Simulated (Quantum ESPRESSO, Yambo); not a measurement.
An input for Quantum ESPRESSO 7.5 (SnS (puckered monolayer (GeS type))):

```
&control
  calculation = 'nscf'
  prefix = 'x'
  outdir = 'o'
  pseudo_dir = 'pseudo'
/
&system
  ibrav = 0
  nat = 4
  ntyp = 2
  ecutwfc = 84.0
  nbnd = 57
  force_symmorphic = .true.
/
&electrons
  conv_thr = 1e-9
  electron_maxstep = 80
  diago_full_acc = .true.
  diago_thr_init = 5e-6
/
ATOMIC_SPECIES
  Sn 118.71 Sn.upf
  S 32.06 S.upf
CELL_PARAMETERS angstrom
  4.2937691730 0.0000000000 0.0000000000
  0.0000000000 4.0838561700 0.0000000000
  0.0000000000 0.0000000000 14.0000000000
ATOMIC_POSITIONS crystal
  Sn 0.0878374001 0.0000000000 0.6015523674
  S 0.5121625999 0.5000000000 0.5825085427
  Sn 0.5878374001 0.5000000000 0.3984506735
  S 0.0121625999 0.0000000000 0.4174944982
K_POINTS automatic
  10 10 1 0 0 0
```

```sh
OMP_NUM_THREADS=1 mpirun -n 4 pw.x -nk 4 -in pw.in > pw.out
```

Estimate wall time and host memory on 4 MPI ranks of Arm Neoverse V2, shared host.

It took 56 s; on shared hardware allow 28 s to 1.9 min. Peak host memory was 0.83 GiB.

[Paths, hosts, dates, memory and timing lines, banners, echoed tables and standing remarks are left out of the program output.]

[Logs are printed without paths, hosts, clocks, repeated set-up lines and the standing remarks that a program may print on its own settings, such as how far it seeks lower states.]

[Runs of the session that timed out or met a known fault of the program may be left out.]

[Hosts, paths, dates, database ids (printed as entryN), source tags and the programs' standing remarks are cut or masked in the printed files.]
